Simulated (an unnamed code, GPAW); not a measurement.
**Work function of a 13-layer slab of Fe(111) at several levels**

How far do functional and basis move the work function of a 13-layer slab of Fe(111)?

Program: GPAW 26.7.0 and the unnamed code. Level of theory: unnamed-code plane waves; slab in vacuum with a dipole correction, relaxation, in the first sound run; inputs show where later runs differ. Results are calculated unless marked as measured.

### Step 1. Set-up

The cell holds 13 atoms: 13 Fe. Cell: a = 4.059 Å, b = 4.059 Å, c = 27.942 Å, α = 90.0°, β = 90.0°, γ = 60.0°. Vacuum lies along c.

### Step 2. Relaxation

Forces are removed first; all later runs use this geometry. The lowest 6 atoms are held at bulk positions and keep their forces.

Input file input.yaml:

```yaml
crystal:
  lattice:
    - [4.058792924, 0.0, 0.0]
    - [2.029396462, 3.5150177809, 0.0]
    - [0.0, 0.0, 27.9419716354]
  atoms:
    - { symbol: Fe, position: [0.0, 0.0, 0.3220960968], spin: 2.5 }
    - { symbol: Fe, position: [0.3333333333, 0.3333333333, 0.3517467473], spin: 2.5 }
    - { symbol: Fe, position: [0.6666666667, 0.6666666667, 0.3813973979], spin: 2.5 }
    - { symbol: Fe, position: [0.0, 0.0, 0.4110480484], spin: 2.5 }
    - { symbol: Fe, position: [0.3333333333, 0.3333333333, 0.4406986989], spin: 2.5 }
    - { symbol: Fe, position: [0.6666666667, 0.6666666667, 0.4703493495], spin: 2.5 }
    - { symbol: Fe, position: [0.0, 0.0, 0.5], spin: 2.5 }
    - { symbol: Fe, position: [0.3333333333, 0.3333333333, 0.5296506505], spin: 2.5 }
    - { symbol: Fe, position: [0.6666666667, 0.6666666667, 0.5593013011], spin: 2.5 }
    - { symbol: Fe, position: [0.0, 0.0, 0.5889519516], spin: 2.5 }
    - { symbol: Fe, position: [0.3333333333, 0.3333333333, 0.6186026021], spin: 2.5 }
    - { symbol: Fe, position: [0.6666666667, 0.6666666667, 0.6482532527], spin: 2.5 }
    - { symbol: Fe, position: [0.0, 0.0, 0.6779039032], spin: 2.5 }
magnetization:
  spin_polarized: true
kpoints:
  mp_grid: { grid: [9, 9, 1] }
hamiltonian:
  xc: pbe
scf:
  occupations: { method: fermi_dirac, width: 0.1 }
efield:
  axis: 3
  dipole_correction: true
  ramp_width: 0.05
relax:
  f_tol: 0.02
  max_steps: 60
  constraints: [{ sites: [0, 1, 2, 3, 4, 5] }]
output:
  write_potential: true
  write_density: true
  volumetric_format: npy
```

Started as:

```
dft run input.yaml --threads 4 --pin off --max-ram 8192MiB --backend cpu --events-out ev --progress --plain --runs-dir out
```

Numbers of over 12 decimals in the logs are rounded to 6 here.

Output:

```text
Engine: dft, aarch64-unknown-linux-gnu
Pseudopotentials: kind: paw
Pseudopotential: Fe, paw, valence charge 16, recommended cutoff 420 eV (normal), Fe.paw
Functional definition: PBE
  parameter kappa = 0.804
  parameter beta = 0.066725
  exchange = pbe_x(kappa = kappa, mu = beta*pi^2/3)
  correlation = pbe_c(beta = beta)
Crystal: 13 atoms, lattice volume = 398.641 Å³
Basis set: ecut = 420 eV, 7785 PW (Γ), exchange–correlation on 60×60×384 points (8 copies of the dense FFT grid, shifted against one another)
Bands: 145, of which v1, the nominal top of the filled ones, is band 104 counted from 1 (103 counted from 0)
Symmetry: 6 space group operations
k-points: 12 of 81 (time reversal used)
Non-local potential: Fe, projectors of the file, l = 0: 3, l = 1: 2, l = 2: 3, l = 3: 1
PAW form: soft (Blöchl's): semilocal exchange-correlation on the pseudo side does not see the compensation charge
PAW one-centre angular grid: Fe, 590 points (default); XC on 64 Gauss nodes
Initial density: superposition of atomic densities (neutral atoms: chi_scale 0, normalization atom)
Starting moments: Σ|m| = 32.5 μB on 13 of 13 sites
Initial wavefunctions: pseudopotential atomic-orbital guess
Functional: x = pbe(κ = 0.804, μ = 0.219515), c = pbe(β = 0.066725)
SCF iter   1: F=—  HF=-58239.718613 eV  |F-HF|=—  |Δ(HF+E_count)|=         —  Δρ=4.56e-2 (↑1.88e-2 ↓4.56e-2)  dr2=3.83e1  dr2_m=1.64e0  M=31.222 μB ∫|m|=31.646 μB  β_m=1.00  ethr=3.10e-3  p=0.000 e·Å  D=2.02e-13 V/Å  ΔV_dip=-0.00 eV  dr2_dipole=4.07e-8  V_vac-E_F(+/−)=7.60/7.60 eV  ⟨swp⟩=8.8  Hψ=16567  notcnv=0  defer=190
Mixer restart at iter 1: flushing history
efield: sawtooth ramp at fractional position 0.9750 (placed from the atoms, in the widest stretch of the axis that holds none; the zero of the levels goes with the place), width 0.0500; the density the first Hamiltonian is built on has a dipole p = 0.000 e·Å; the dipole correction subtracts the counter field D = 2.02e-13 V/Å, which shifts the + side's vacuum level by -0.00 eV against the − side's; the planar-averaged density in the ramp window peaks in size at 8.7e-7 e/Å³
preconditioner: auto → LDOS  [metal: Δε(μ)=0.008 eV  Ē_g=6.602 eV  σ=0.100 eV  W_gap=0.02  n_scr=110 (ndim 8)  ℏωp=19.0 eV  f_vac=0.547  D(μ)=15.68/eV (n_scr^D=124)]
spin=Collinear: LDOS preconditioning applied to the charge; magnetization (m = ρ↑ − ρ↓) channel mixes plain (no charge-response kernel on spin).
SCF iter   2: F=—  HF=-58234.788585 eV  |F-HF|=—  |Δ(HF+E_count)|=    4.93e0  Δρ=1.38e-2 (↑1.38e-2 ↓1.08e-2)  dr2=5.80e0  dr2_m=2.78e-1  M=31.441 μB ∫|m|=32.564 μB  β_m=0.34  ethr=3.10e-3  p=0.000 e·Å  D=2.82e-6 V/Å  ΔV_dip=-0.00 eV  dr2_dipole=4.28e-8  V_vac-E_F(+/−)=5.79/5.79 eV  ⟨swp⟩=3.0  Hψ=6367  notcnv=0  defer=326
density mixer auto → msr1: a metal under ldos (density of states about μ 2.85 of a free-electron gas's, 110 screened modes)
SCF iter   3: F=—  HF=-58238.093158 eV  |F-HF|=—  |Δ(HF+E_count)|=    3.30e0  Δρ=6.45e-3 (↑6.45e-3 ↓4.70e-3)  dr2=4.87e-1  dr2_m=5.40e-2  M=31.333 μB ∫|m|=32.683 μB  β_m=0.43  ethr=2.79e-3  p=0.000 e·Å  D=1.10e-6 V/Å  ΔV_dip=-0.00 eV  dr2_dipole=2.49e-8  V_vac-E_F(+/−)=4.66/4.66 eV  ⟨swp⟩=2.3  Hψ=4523  notcnv=0  defer=327
SCF iter   4: F=—  HF=-58240.528927 eV  |F-HF|=—  |Δ(HF+E_count)|=    2.44e0  Δρ=4.08e-3 (↑4.08e-3 ↓3.05e-3)  dr2=1.05e-1  dr2_m=3.24e-2  M=31.456 μB ∫|m|=32.933 μB  β_m=0.67  ethr=2.34e-4  p=-0.000 e·Å  D=-7.34e-7 V/Å  ΔV_dip=0.00 eV  dr2_dipole=4.85e-9  V_vac-E_F(+/−)=4.02/4.02 eV  ⟨swp⟩=3.2  Hψ=6923  notcnv=0  defer=337
SCF iter   5: F=—  HF=-58241.340975 eV  |F-HF|=—  |Δ(HF+E_count)|=         —  Δρ=7.86e-3 (↑7.86e-3 ↓4.15e-3)  dr2=1.66e-1  dr2_m=1.16e-1  M=32.257 μB ∫|m|=33.746 μB  β_m=0.67  ethr=5.05e-5  p=0.000 e·Å  D=8.49e-8 V/Å  ΔV_dip=-0.00 eV  dr2_dipole=1.77e-9  V_vac-E_F(+/−)=3.93/3.93 eV  ⟨swp⟩=2.2  Hψ=6284  notcnv=0  defer=336
SCF iter   6: F=—  HF=-58241.361338 eV  |F-HF|=—  |Δ(HF+E_count)|=   2.04e-2  Δρ=2.10e-3 (↑2.10e-3 ↓1.90e-3)  dr2=4.05e-2  dr2_m=3.01e-3  M=32.157 μB ∫|m|=33.689 μB  β_m=0.64  ethr=5.05e-5  p=-0.000 e·Å  D=-1.02e-6 V/Å  ΔV_dip=0.00 eV  dr2_dipole=4.35e-10  V_vac-E_F(+/−)=3.80/3.80 eV  ⟨swp⟩=2.5  Hψ=6689  notcnv=0  defer=339
SCF iter   7: F=—  HF=-58241.364702 eV  |F-HF|=—  |Δ(HF+E_count)|=   3.36e-3  Δρ=1.98e-3 (↑1.98e-3 ↓7.67e-4)  dr2=1.07e-2  dr2_m=5.06e-3  M=32.167 μB ∫|m|=33.706 μB  β_m=0.58  ethr=1.95e-5  p=-0.000 e·Å  D=-9.47e-7 V/Å  ΔV_dip=0.00 eV  dr2_dipole=3.93e-12  V_vac-E_F(+/−)=3.80/3.80 eV  ⟨swp⟩=3.1  Hψ=7369  notcnv=0  defer=348
SCF iter   8: F=—  HF=-58241.361381 eV  |F-HF|=—  |Δ(HF+E_count)|=   3.32e-3  Δρ=7.36e-4 (↑7.36e-4 ↓4.47e-4)  dr2=1.36e-3  dr2_m=1.03e-3  M=32.176 μB ∫|m|=33.716 μB  β_m=0.75  ethr=5.15e-6  p=-0.000 e·Å  D=-6.07e-7 V/Å  ΔV_dip=0.00 eV  dr2_dipole=1.56e-14  V_vac-E_F(+/−)=3.80/3.80 eV  ⟨swp⟩=2.1  Hψ=5135  notcnv=0  defer=348
SCF iter   9: F=—  HF=-58241.361128 eV  |F-HF|=—  |Δ(HF+E_count)|=   2.54e-4  Δρ=2.14e-4 (↑2.14e-4 ↓1.35e-4)  dr2=3.29e-4  dr2_m=3.42e-5  M=32.187 μB ∫|m|=33.728 μB  β_m=0.67  ethr=6.52e-7  p=-0.000 e·Å  D=-2.70e-7 V/Å  ΔV_dip=0.00 eV  dr2_dipole=3.65e-11  V_vac-E_F(+/−)=3.82/3.82 eV  ⟨swp⟩=2.1  Hψ=5914  notcnv=0  defer=348
SCF iter  10: F=—  HF=-58241.361079 eV  |F-HF|=—  |Δ(HF+E_count)|=   4.87e-5  Δρ=5.42e-5 (↑5.40e-5 ↓5.42e-5)  dr2=3.50e-5  dr2_m=8.40e-6  M=32.191 μB ∫|m|=33.731 μB  β_m=0.82  ethr=1.58e-7  p=-0.000 e·Å  D=-6.23e-8 V/Å  ΔV_dip=0.00 eV  dr2_dipole=4.11e-13  V_vac-E_F(+/−)=3.82/3.82 eV  ⟨swp⟩=2.2  Hψ=4994  notcnv=0  defer=348
SCF iter  11: F=—  HF=-58241.361089 eV  |F-HF|=—  |Δ(HF+E_count)|=   9.63e-6  Δρ=8.08e-5 (↑8.08e-5 ↓2.18e-5)  dr2=2.16e-5  dr2_m=6.44e-6  M=32.197 μB ∫|m|=33.736 μB  β_m=0.70  ethr=1.68e-8  p=-0.000 e·Å  D=-1.16e-7 V/Å  ΔV_dip=0.00 eV  dr2_dipole=8.77e-12  V_vac-E_F(+/−)=3.82/3.82 eV  ⟨swp⟩=2.6  Hψ=5552  notcnv=0  defer=348
SCF iter  12: F=-58241.361080 eV  HF=-58241.361083 eV  |F-HF|=2.63e-6  |Δ(HF+E_count)|=   5.61e-6  Δρ=1.47e-5 (↑1.33e-5 ↓1.47e-5)  dr2=2.94e-6  dr2_m=1.66e-7  M=32.195 μB ∫|m|=33.734 μB  ethr=4.81e-9  p=-0.000 e·Å  D=-1.14e-8 V/Å  ΔV_dip=0.00 eV  dr2_dipole=5.88e-12  V_vac-E_F(+/−)=3.82/3.82 eV  ⟨swp⟩=9.9  Hψ=26335  notcnv=0
SCF 1 converged in 12 iterations: F = -58241.361080 eV  dr2 = 2.94e-6
  greatest PAW one-centre occupation: 1.003 electrons in one spin orbital (limit 2), on the Fe atom at site 12 (counted from 0), in its partial waves of l = 1
[...]
spin=Collinear: LDOS preconditioning applied to the charge; magnetization (m = ρ↑ − ρ↓) channel mixes plain (no charge-response kernel on spin).
SCF iter   2: F=—  HF=-58241.506599 eV  |F-HF|=—  |Δ(HF+E_count)|=   4.27e-4  Δρ=4.61e-5 (↑4.61e-5 ↓3.78e-5)  dr2=1.30e-5  dr2_m=1.48e-6  M=31.540 μB ∫|m|=33.024 μB  β_m=0.34  ethr=4.29e-8  p=-0.008 e·Å  D=-3.67e-3 V/Å  ΔV_dip=0.10 eV  dr2_dipole=3.06e-6  V_vac-E_F(+/−)=3.94/3.83 eV  ⟨swp⟩=2.0  Hψ=6352  notcnv=0  defer=348
density mixer auto → msr1: a metal under ldos (density of states about μ 2.74 of a free-electron gas's, 110 screened modes)
SCF iter   3: F=—  HF=-58241.506600 eV  |F-HF|=—  |Δ(HF+E_count)|=   3.98e-7  Δρ=3.47e-5 (↑3.47e-5 ↓1.78e-5)  dr2=2.52e-6  dr2_m=1.34e-6  M=31.540 μB ∫|m|=33.025 μB  β_m=0.67  ethr=6.24e-9  p=-0.008 e·Å  D=-3.70e-3 V/Å  ΔV_dip=0.10 eV  dr2_dipole=3.57e-8  V_vac-E_F(+/−)=3.94/3.83 eV  ⟨swp⟩=1.9  Hψ=4542  notcnv=0  defer=348
SCF iter   4: F=—  HF=-58241.506604 eV  |F-HF|=—  |Δ(HF+E_count)|=   4.58e-6  Δρ=2.24e-5 (↑2.24e-5 ↓8.92e-6)  dr2=3.14e-6  dr2_m=5.25e-7  M=31.540 μB ∫|m|=33.025 μB  β_m=0.62  ethr=1.21e-9  p=-0.008 e·Å  D=-3.72e-3 V/Å  ΔV_dip=0.10 eV  dr2_dipole=2.13e-7  V_vac-E_F(+/−)=3.94/3.83 eV  ⟨swp⟩=2.1  Hψ=6203  notcnv=0  defer=348
SCF iter   5: F=—  HF=-58241.506604 eV  |F-HF|=—  |Δ(HF+E_count)|=   2.18e-7  Δρ=1.34e-5 (↑1.34e-5 ↓6.95e-6)  dr2=6.13e-7  dr2_m=2.95e-7  M=31.541 μB ∫|m|=33.025 μB  β_m=0.69  ethr=1.21e-9  p=-0.008 e·Å  D=-3.73e-3 V/Å  ΔV_dip=0.10 eV  dr2_dipole=1.32e-7  V_vac-E_F(+/−)=3.94/3.83 eV  ⟨swp⟩=2.0  Hψ=5797  notcnv=0  defer=348
SCF iter   6: F=—  HF=-58241.506604 eV  |F-HF|=—  |Δ(HF+E_count)|=   1.46e-7  Δρ=5.72e-6 (↑5.72e-6 ↓4.29e-6)  dr2=3.39e-7  dr2_m=3.25e-8  M=31.541 μB ∫|m|=33.025 μB  β_m=0.59  ethr=2.95e-10  p=-0.008 e·Å  D=-3.72e-3 V/Å  ΔV_dip=0.10 eV  dr2_dipole=6.33e-8  V_vac-E_F(+/−)=3.94/3.83 eV  ⟨swp⟩=3.7  Hψ=7487  notcnv=0  defer=348
SCF iter   7: F=—  HF=-58241.506604 eV  |F-HF|=—  |Δ(HF+E_count)|=   4.53e-9  Δρ=2.08e-6 (↑2.08e-6 ↓1.57e-6)  dr2=4.62e-8  dr2_m=4.60e-9  M=31.541 μB ∫|m|=33.025 μB  β_m=0.66  ethr=1.63e-10  p=-0.008 e·Å  D=-3.73e-3 V/Å  ΔV_dip=0.10 eV  dr2_dipole=4.65e-9  V_vac-E_F(+/−)=3.94/3.83 eV  ⟨swp⟩=2.0  Hψ=4348  notcnv=0  defer=348
SCF iter   8: F=-58241.506604 eV  HF=-58241.506604 eV  |F-HF|=6.47e-8  |Δ(HF+E_count)|=   6.78e-9  Δρ=2.26e-6 (↑1.55e-6 ↓2.26e-6)  dr2=7.09e-8  dr2_m=2.56e-9  M=31.541 μB ∫|m|=33.025 μB  ethr=2.22e-11  p=-0.008 e·Å  D=-3.73e-3 V/Å  ΔV_dip=0.10 eV  dr2_dipole=6.23e-10  V_vac-E_F(+/−)=3.94/3.83 eV  ⟨swp⟩=7.4  Hψ=21123  notcnv=0
SCF 5 converged in 8 iterations: F = -58241.506604 eV  dr2 = 7.09e-8
relax step   5: F+E_penalty+E_count = -58241.50660427 eV  Δ(F+E_penalty+E_count) = -4.865e-5 eV  max|allowed force component| = 1.546e-3 eV/Å  Δτ_max = 0.0029 Å  (8 SCF iters, accepted)
NSCF: frozen V_eff on 12 k-points
the band table was solved once a step of the walk had ended and its energy, with any forces and stress, was formed, with the checks that follow a solve (18954 applications of the Hamiltonian). They found nothing against the state; the energy, forces and stress were not computed again (output.eigenvalues in the input reference)
WARN: The output density's exchange-correlation potential varies sharply where the density is thin. Do not read a vacuum level from v_tot or v_xc, or from such a field of the output density. On a cell that repeats whose density bears no net charge and no dipole along the vacuum's axis use v_es (v_loc + v_h of the components); under efield.dipole_correction with no amplitude use v_es + v_field, which holds any externa [...]
SCF converged after 8 iterations
Magnetization: 31.5407 μB (119.7703 up, 88.2297 down)
Absolute magnetization: 33.0268 μB (∫|ρ↑−ρ↓|, with the PAW one-centre terms)
Spin contamination: 0.5602 ħ² per cell (⟨S²⟩ above its minimum at these occupations)
Per-site moments (μB) at R_I (Å): [(2.907294, 1.025266), (2.468255, 1.025266), (2.552709, 1.025266), (2.354088, 1.011236), (2.373766, 1.011101), (2.278988, 0.998571), (2.158399, 1.003606), (2.312736, 1.011101), (2.268821, 0.981290), (2.278156, 0.959104), (2.492323, 1.004108), (2.289710, 0.981290), (2.758259, 0.959104)]
Free energy (F): -58241.506604 eV
Harris-Foulkes:  -58241.506604 eV  (|F-HF|=6.47e-8)
Internal energy: -58241.009516 eV  (E = F + TS)
E sigma→0 (E₀):  -58241.258060 eV
Entropy (-TS):   -0.497088 eV (-38.238 meV/atom)
Fermi energy:    4.508294 eV
Dipole field:    D = -0.003749 V/Å  (p = -0.008259 e·Å, saw-weighted, corrected)
Work function:   Φ+ = 3.9386 eV   Φ− = 3.8338 eV
Levels:          The Fermi level and band energies are counted from a zero that moves with the ramp; work functions are not
--- Per-component energies (eV) ---
  E_band       = -5651.003189
  E_kinetic    = 4537.598815
  E_local      = -520863.178796  (includes V_loc(G=0)·N_el)
  E_nonlocal   = 2867.014980
  E_hartree    = 256838.393463
  E_xc         = -1519.651574
  E_vxc        = -1955.791032  (∫ρ·V_xc dr)
  E_paw        = -17778.824420  (= ΣΔE_a)
  E_vpaw       = -3913.337860  (= ΣTr[D̂ρ^β])
  E_aug_tail   = 0.010634  (compensation charges beyond the density's cutoff)
  E_efield     = 0.000015  (sawtooth field / dipole correction)
  E_vefield    = -0.038329  (∫n·V_field dr)
  E_ewald      = 217677.627365
  E_smearing   = -0.497088  (= −TS)
  E_closure    = 0.000000  (closes the sum)
  Σ components = -58241.506604   (vs F -58241.506604, Δ=0.00e0)
--- Forces (eV/Å), atoms counted from 1 ---
  atom   1  Fe     0.00000000     0.00000000     0.82111733
  atom   2  Fe     0.00000000     0.00000000     0.49930477
  atom   3  Fe    -0.00000000     0.00000000    -0.68650356
  atom   4  Fe    -0.00000000     0.00000000    -0.29582945
  atom   5  Fe    -0.00000000     0.00000000    -0.14180341
  atom   6  Fe    -0.00000000     0.00000000    -0.19568840
  atom   7  Fe     0.00000000     0.00000000     0.00069907
  atom   8  Fe     0.00000000    -0.00000000    -0.00082117
  atom   9  Fe     0.00000000     0.00000000    -0.00039879
  atom  10  Fe     0.00000000     0.00000000    -0.00065768
  atom  11  Fe     0.00000000    -0.00000000    -0.00073454
  atom  12  Fe    -0.00000000    -0.00000000     0.00154619
  atom  13  Fe     0.00000000     0.00000000    -0.00018236
  max |Σ_I F_I| component: 4.80e-5 eV/Å
--- Band table (eV; the first three rows and the last of 24) ---
  k-point 0 ↑: bands = [... 100 lower, 3.3386, 3.3906, 3.3906, 3.4615, 3.4615, 3.5789, 3.5789, 3.6271, ... 37 higher]
  k-point 1 ↑: bands = [... 100 lower, 3.3646, 3.3992, 3.4487, 3.4655, 3.5094, 3.5625, 3.5666, 3.6143, ... 37 higher]
  k-point 2 ↑: bands = [... 100 lower, 3.3305, 3.3497, 3.4135, 3.4472, 3.4833, 3.4916, 3.5378, 3.5663, ... 37 higher]
  k-point 11 ↓: bands = [... 100 lower, 5.6182, 5.7298, 5.7887, 5.8753, 5.9095, 5.9541, 6.0323, 6.0347, ... 37 higher]
--- Relaxed structure (5 steps of the walk, 5 accepted, 0 SCFs on fresh bases) ---
  F+E_penalty+E_count = -58241.50660427 eV   max|allowed force component| = 1.546e-3 eV/Å
  atoms:
    - { symbol: Fe, position: [0.0, 0.0, 0.322096] }
    - { symbol: Fe, position: [0.333333, 0.333333, 0.3517467473] }
    - { symbol: Fe, position: [0.666667, 0.666667, 0.381397] }
    - { symbol: Fe, position: [0.0, 0.0, 0.411048] }
    - { symbol: Fe, position: [0.333333, 0.333333, 0.440699] }
    - { symbol: Fe, position: [0.666667, 0.666667, 0.470349] }
    - { symbol: Fe, position: [-1.0742695039665995e-18, 0, 0.498783] }
    - { symbol: Fe, position: [0.333333, 0.333333, 0.528422] }
    - { symbol: Fe, position: [0.666667, 0.666667, 0.556985] }
    - { symbol: Fe, position: [-2.7327626145441977e-18, 0, 0.585856] }
    - { symbol: Fe, position: [0.333333, 0.333333, 0.618543] }
    - { symbol: Fe, position: [0.666667, 0.666667, 0.642122] }
    - { symbol: Fe, position: [-7.798777817851019e-18, 0, 0.669067] }
```

It took 9.5 min on 4 threads of Arm Neoverse N1, shared host; peak memory 1.9 GiB; 37 min of CPU time.

Step by step:

| step | energy less that of the first step (eV) | largest force component (eV/Å) |
| --- | --- | --- |
| 1 | 0.0000 | 0.8192 |
| 2 | -0.1049 | 0.4556 |
| 3 | -0.1441 | 0.1091 |
| 4 | -0.1455 | 0.0205 |
| 5 | -0.1455 | 0.0015 |

The run keeps the 6 symmetry operations that it works with, so distortions that break them were not tested.

The atoms that moved most (Å):

| atom | dx | dy | dz | length |
| --- | --- | --- | --- | --- |
| Fe13 | 0.000 | 0.000 | -0.247 | 0.247 |
| Fe12 | 0.000 | 0.000 | -0.171 | 0.171 |
| Fe10 | 0.000 | 0.000 | -0.087 | 0.087 |
| Fe9 | 0.000 | 0.000 | -0.065 | 0.065 |
| Fe8 | 0.000 | 0.000 | -0.034 | 0.034 |
| Fe7 | 0.000 | 0.000 | -0.034 | 0.034 |

Final coordinates:

```cif
data_structure
_symmetry_space_group_name_H-M 'P 1'
_symmetry_Int_Tables_number 1
_cell_length_a 4.0588
_cell_length_b 4.0588
_cell_length_c 27.9420
_cell_angle_alpha 90.000
_cell_angle_beta 90.000
_cell_angle_gamma 60.000
_cell_volume 398.64
loop_
_atom_site_label
_atom_site_type_symbol
_atom_site_fract_x
_atom_site_fract_y
_atom_site_fract_z
_atom_site_occupancy
Fe1 Fe 0.00000 0.00000 0.32210 1
Fe2 Fe 0.33333 0.33333 0.35175 1
Fe3 Fe 0.66667 0.66667 0.38140 1
Fe4 Fe 0.00000 0.00000 0.41105 1
Fe5 Fe 0.33333 0.33333 0.44070 1
Fe6 Fe 0.66667 0.66667 0.47035 1
Fe7 Fe 0.00000 0.00000 0.49878 1
Fe8 Fe 0.33333 0.33333 0.52842 1
Fe9 Fe 0.66667 0.66667 0.55699 1
Fe10 Fe 0.00000 0.00000 0.58586 1
Fe11 Fe 0.33333 0.33333 0.61854 1
Fe12 Fe 0.66667 0.66667 0.64212 1
Fe13 Fe 0.00000 0.00000 0.66907 1
```

This step gave:

```yaml
free_energy: -58241.5066 eV
smearing_term_ts: 0.4971 eV
magnetization: 31.54 μB
absolute_magnetization: 33.03 μB
symmetry_operations: 6
upper_work_function: 3.939 eV
lower_work_function: 3.834 eV
dipole_along_the_normal: -0.008259 e·Å
dipole_field: -0.003749 V/Å
vacuum_level_above: 8.447 eV
vacuum_level_below: 8.342 eV
```

Table of electrostatic potential energy of an electron (with the applied field's), less the Fermi level, planar mean by z:

| z (Å) | electrostatic potential energy of an electron (with the applied field's), less the Fermi level, planar mean (eV) |
| --- | --- |
| 0 | 3.89 |
| 1 | 3.83 |
| 2 | 3.83 |
| 3 | 3.83 |
| 4 | 3.83 |
| 5 | 3.83 |
| 6 | 3.82 |
| 7 | 3.67 |
| 8 | 2.11 |
| 9 | -7.21 |
| 10 | -9.38 |
| 11 | -9.80 |
| 12 | -9.72 |
| 13 | -9.43 |
| 14 | -9.29 |
| 15 | -9.91 |
| 16 | -10.0 |
| 17 | -9.32 |
| 18 | -11.2 |
| 19 | -4.86 |
| 20 | 3.10 |
| 21 | 3.86 |
| 22 | 3.93 |
| 23 | 3.94 |
| 24 | 3.94 |
| 25 | 3.94 |
| 26 | 3.94 |
| 27 | 3.94 |

The valence density, planar mean (density) oscillates, so the rows of the table below give means over windows of 1 Å about each position, cut where the curve ends. Its maxima inside the range that stand out by 2 % of the span (Å: e/Å³): 9.0: 1.47, 9.9: 1.53, 10.6: 1.55, 11.5: 1.56, 12.4: 1.55, 13.1: 1.56, 14.0: 1.57, 14.7: 1.55, 15.6: 1.58, 16.3: 1.53, 17.3: 1.65, 17.9: 1.69, 18.6: 1.51. Its minima: 9.5: 1.13, 10.2: 1.17, 11.1: 1.15, 11.9: 1.16, 12.7: 1.18, 13.5: 1.23, 14.4: 1.17, 15.1: 1.23, 16.0: 1.20, 16.9: 1.01, 17.6: 1.57, 18.3: 1.31.

The valence density, planar mean by z; means over each step:

| z (Å) | density (e/Å³) | rho spin (e/Å³) |
| --- | --- | --- |
| 5 | 5.9e-5 | 2.1e-5 |
| 6 | 6.0e-4 | 2.2e-4 |
| 7 | 0.00632 | 0.00234 |
| 8 | 0.104 | 0.0302 |
| 9 | 1.12 | 0.207 |
| 10 | 1.34 | 0.203 |
| 11 | 1.38 | 0.208 |
| 12 | 1.37 | 0.199 |
| 13 | 1.36 | 0.190 |
| 14 | 1.36 | 0.182 |
| 15 | 1.40 | 0.197 |
| 16 | 1.40 | 0.198 |
| 17 | 1.33 | 0.193 |
| 18 | 1.52 | 0.230 |
| 19 | 0.852 | 0.159 |
| 20 | 0.0361 | 0.0114 |
| 21 | 0.00305 | 8.7e-4 |
| 22 | 2.9e-4 | 7.3e-5 |
| 23 | 2.8e-5 | 6.2e-6 |

Site moment by atom:

| atom | site moment (μB) |
| --- | --- |
| Fe1 | 2.91 |
| Fe2 | 2.47 |
| Fe3 | 2.55 |
| Fe4 | 2.35 |
| Fe5 | 2.37 |
| Fe6 | 2.28 |
| Fe7 | 2.16 |
| Fe8 | 2.31 |
| Fe9 | 2.27 |
| Fe10 | 2.28 |
| Fe11 | 2.49 |
| Fe12 | 2.29 |
| Fe13 | 2.76 |

The relaxation lowered the energy of the cell by 0.146 eV.

(Part 1 of 3 ends here.)

[Logs are printed without paths, hosts, clocks, repeated set-up lines and the standing remarks that a program may print on its own settings, such as how far it seeks lower states.]

[Hosts, paths, dates, database ids (printed as entryN), source tags and the programs' standing remarks are cut or masked in the printed files.]
